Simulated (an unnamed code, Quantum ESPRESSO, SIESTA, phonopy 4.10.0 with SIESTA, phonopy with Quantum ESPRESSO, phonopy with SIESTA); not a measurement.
# CsSnH3 (Pm-3m): modes at Γ in several programs, part 2 of 2

Aim: the zone-centre modes of CsSnH3 (Pm-3m) from the forces on displaced atoms, in more than one program.

Quantum ESPRESSO 7.5; DFT LDA, plane waves, GBRV ultrasoft pseudopotentials (first level; the others are named where they enter).

So far, highest optical zone-centre mode (no LO-TO term) (cm⁻¹): step 5 (force constants by phonopy, Quantum ESPRESSO LDA (own cell)) 642; step 8 (force constants by phonopy, SIESTA LDA DZP (own cell)) 696.

The structure was built from a prototype and need not be the compound's stable phase.

## 10. Displaced cells, SIESTA LDA SZP

Strictly confined atomic orbitals (SZP) keep the basis small; forces then carry an error of the basis and a ripple from the real-space grid.

This step: DFT LDA, numerical atomic orbitals (SZP), PseudoDojo norm-conserving pseudopotentials converted to PSML (SIESTA 5.4.2).

forces.py

```python
import os
import numpy as np
from ase.io import read, write
from ase.units import Rydberg
from ase.calculators.siesta import Siesta
from ase.calculators.siesta.parameters import Species
from glob import glob

def calculator(label):
    return Siesta(label='siesta', directory=label, command='mpirun -n 4 siesta < PREFIX.fdf > PREFIX.out', xc='PW92', basis_set='SZP',
                  energy_shift=0.005 * Rydberg, mesh_cutoff=800 * Rydberg, spin='non-polarized', pseudo_path=os.path.abspath('pseudo'), symlink_pseudos=True,
                  species=[Species(symbol=e, basis_set='SZP', pseudopotential=e + '.psml') for e in ['Cs', 'Sn', 'H']],
                  fdf_arguments={'kgrid.MonkhorstPack': ['8 0 0 0.0', '0 8 0 0.0', '0 0 8 0.0'], 'SCF.DM.Tolerance': 1e-6, 'MaxSCFIterations': 200, 'SCF.MustConverge': True,
                                 'ElectronicTemperature': '0.1 eV', 'SCF.Mixer.Weight': 0.2, 'SCF.Mixer.History': 8, 'Diag.ParallelOverK': True,
                                 'Grid.CellSampling': ['0.5 0.5 0.0', '0.5 0.0 0.5', '0.0 0.5 0.5']})

forces = []
for name in sorted(glob('POSCAR-*')):
    atoms = read(name, format='vasp')
    atoms.calc = calculator(name.replace('POSCAR', 'disp'))
    forces.append(atoms.get_forces())
    print(name, 'energy', round(atoms.get_potential_energy(), 6), 'eV  largest force', round(float(abs(forces[-1]).max()), 5), 'eV/A', flush=True)
np.save('forces.npy', np.array(forces))
```

POSCAR

```
Cs Sn H 
 1.0000000000000000
     4.3127158999999997    0.0000000000000000    0.0000000000000000
     0.0000000000000000    4.3127158999999997    0.0000000000000000
     0.0000000000000000    0.0000000000000000    4.3127158999999997
 Cs  Sn  H  
   1   1   3
Direct
  0.0000000000000000  0.0000000000000000  0.0000000000000000
  0.5000000000000000  0.5000000000000000  0.5000000000000000
  0.5000000000000000  0.5000000000000000  0.0000000000000000
  0.5000000000000000  0.0000000000000000  0.5000000000000000
  0.0000000000000000  0.5000000000000000  0.5000000000000000
```

displace.py

```python
import phonopy
from phonopy.interface.calculator import read_crystal_structure, write_supercells_with_displacements

cell, info = read_crystal_structure('POSCAR', interface_mode='vasp')
ph = phonopy.Phonopy(cell, supercell_matrix=[1, 1, 1], primitive_matrix='P')
ph.generate_displacements(distance=0.01)
write_supercells_with_displacements('vasp', ph.supercell, ph.supercells_with_displacements)
ph.save('phonopy_disp.yaml')
print(len(ph.supercells_with_displacements), 'displaced supercells of', len(ph.supercell), 'atoms')
```

The run is started by

```console
$ python displace.py
$ python forces.py
```

Worked out from the results:

```yaml
net_force_left_over_by_displaced_cell: 8.00e-5, 1.90e-4, 1.00e-5 eV/Å
```

The largest force components lie between 0.032 and 0.036 eV/Å.

## 11. Force constants by phonopy, SIESTA LDA SZP

phonons.py

```python
import numpy as np
import phonopy

ph = phonopy.load('phonopy_disp.yaml', produce_fc=False, is_nac=False)
f = np.load('forces.npy')
ph.forces = f - f.mean(axis=1, keepdims=True)
ph.produce_force_constants()
ph.symmetrize_force_constants()
ph.run_qpoints([[0, 0, 0]])
print('THz', np.round(ph.qpoints.frequencies[0], 3))
ph.set_irreps([0, 0, 0], degeneracy_tolerance=0.05)
ph.show_irreps()
```

The run is started by

```console
$ python phonons.py
```

Numbers from this step:

| Item | Value |
| --- | --- |
| highest optical zone-centre mode (no LO-TO term) | 709.2 cm⁻¹ |
| lowest optical zone-centre mode | -1152 cm⁻¹ |

No LO-TO term; unit eigenvectors of the mass-weighted matrix. The modes at Γ (shares of kinetic energy by element, %) (negative means imaginary):

```tsv
mode	frequency (cm⁻¹)	symmetry	Cs %	Sn %	H %
1	-1151.8	T1u	0	0	100
2	-1151.8	T1u	0	0	100
3	-1151.8	T1u	0	0	100
4	0.0	T1u	52	47	1
5	0.0	T1u	52	47	1
6	0.0	T1u	52	47	1
7	109.9	T1u	48	52	0
8	109.9	T1u	48	52	0
9	109.9	T1u	48	52	0
10	706.7	T2u	0	0	100
11	706.7	T2u	0	0	100
12	706.7	T2u	0	0	100
13	709.2	T1u	0	1	99
14	709.2	T1u	0	1	99
15	709.2	T1u	0	1	99
```

Displacements in mode 1 (-1151.8 cm⁻¹), the largest set to 1:
```
Cs1  0.00  0.00  0.00
Sn2  0.00  0.00 -0.01
H3   0.00  0.01  1.00
H4   0.00 -0.35 -0.03
H5   0.00  0.01 -0.03
```

Displacements in mode 11 (706.7 cm⁻¹), the largest set to 1:
```
Cs1  0.00  0.00  0.00
Sn2  0.00  0.00  0.00
H3   0.00  0.04  0.00
H4   0.00  0.00 -1.00
H5   0.00 -0.04  1.00
```

The highest optical mode goes from 642 cm⁻¹ in the first level to 709 cm⁻¹ in the same cell.

## 12. Side by side: Quantum ESPRESSO LDA GBRV ultrasoft 40 (own cell) and SIESTA LDA SZP

Modes are paired by rank here, not by symmetry.

The SIESTA run has an energy shift of 0.005 Ry.

Worked out from the results:

- root-mean-square difference: 78.48 cm⁻¹
- largest difference: 125.4 cm⁻¹

Mode numbers are those of the first run; the acoustic modes at Γ are left out. Frequencies side by side, by row:

```tsv
q (reciprocal lattice)	mode	Quantum ESPRESSO LDA GBRV ultrasoft 40 (own cell) (cm⁻¹)	SIESTA LDA SZP (cm⁻¹)
0 0 0	1	-1277	-1152
0 0 0	2	-1277	-1152
0 0 0	3	-1277	-1152
0 0 0	7	94.17	109.9
0 0 0	8	94.17	109.9
0 0 0	9	94.17	109.9
0 0 0	10	642.1	706.7
0 0 0	11	642.1	706.7
0 0 0	12	642.1	706.7
0 0 0	13	642.2	709.2
0 0 0	14	642.2	709.2
0 0 0	15	642.2	709.2
```

The largest difference on the solved modes is 125.4 cm⁻¹, 9.8 % of the first level's largest frequency in size, between 1277i and 1152i cm⁻¹ as paired by rank.

## 13. All levels side by side

Results are set side by side.

Optical modes at the zone centre, no LO-TO term. Levels:

```tsv
level	volume (Å³/atom)	highest (cm⁻¹)	median (cm⁻¹)	lowest optical (cm⁻¹)	imaginary modes
Quantum ESPRESSO LDA GBRV ultrasoft 40 (own cell)	16.04	642.2	368.1	-1277	3
SIESTA LDA DZP (own cell)	15.66	695.6	392.7	-1317	3
SIESTA LDA SZP	16.04	709.2	408.3	-1152	3
```

The highest mode spans 642.2 to 709.2 cm⁻¹ over the rows.

## 14. What came out

| Item | Value |
| --- | --- |
| space group after relaxation | Pm-3m |
| highest and lowest optical mode, Quantum ESPRESSO LDA GBRV ultrasoft 40 (own cell) | 642 and -1277 cm⁻¹ |
| highest and lowest optical mode, SIESTA LDA DZP (own cell) | 696 and -1317 cm⁻¹ |
| highest and lowest optical mode, SIESTA LDA SZP | 709 and -1152 cm⁻¹ |
| highest optical zone-centre mode (no LO-TO term) (first level) | 642.2 cm⁻¹ |

With Quantum ESPRESSO LDA the optical modes of CsSnH3 at the zone centre run from 1277i to 642 cm⁻¹, so the structure is a saddle point at this level. In the first level's cell, SIESTA LDA SZP misses Quantum ESPRESSO LDA GBRV ultrasoft 40 by 6.1 % of its largest frequency in size (root mean square). Each in its own relaxed cell, SIESTA LDA DZP misses Quantum ESPRESSO LDA GBRV ultrasoft 40 by 3.0 % of its largest frequency in size (root mean square). SIESTA LDA DZP (own cell) and SIESTA LDA SZP stand 6.6 % apart by the same measure. Imaginary modes count as negative numbers here; near zero a small change of the force constants moves a frequency far, so these shares overstate differences in soft modes and another measure could rank the levels otherwise. Where modes are paired by rank, a crossing of modes can hide larger changes than these shares show. Every level has imaginary modes at the zone centre, so this structure is a saddle point. These are harmonic frequencies at zero temperature: anharmonic shifts and linewidths and thermal expansion are left out. Spin-orbit coupling is left out, which can matter for the heavy elements here. In a metal the frequencies hang on the k mesh and the smearing, most of all near Kohn anomalies. The unnamed code's run uses PAW files made for PBE under another functional. The structure is a hypothetical one, built on a prototype. The electrons are smeared by 0.1 eV in the forces, which acts like an electron temperature; in a metal or semimetal, modes can move by several per cent with it and with the k mesh.

[Host names and launcher messages were left out of these logs when they were recorded.]

[Logs are printed without paths, hosts, clocks, repeated set-up lines and the standing remarks that a program may print on its own settings, such as how far it seeks lower states.]

[Hosts, paths, dates, database ids (printed as entryN), source tags and the programs' standing remarks are cut or masked in the printed files.]
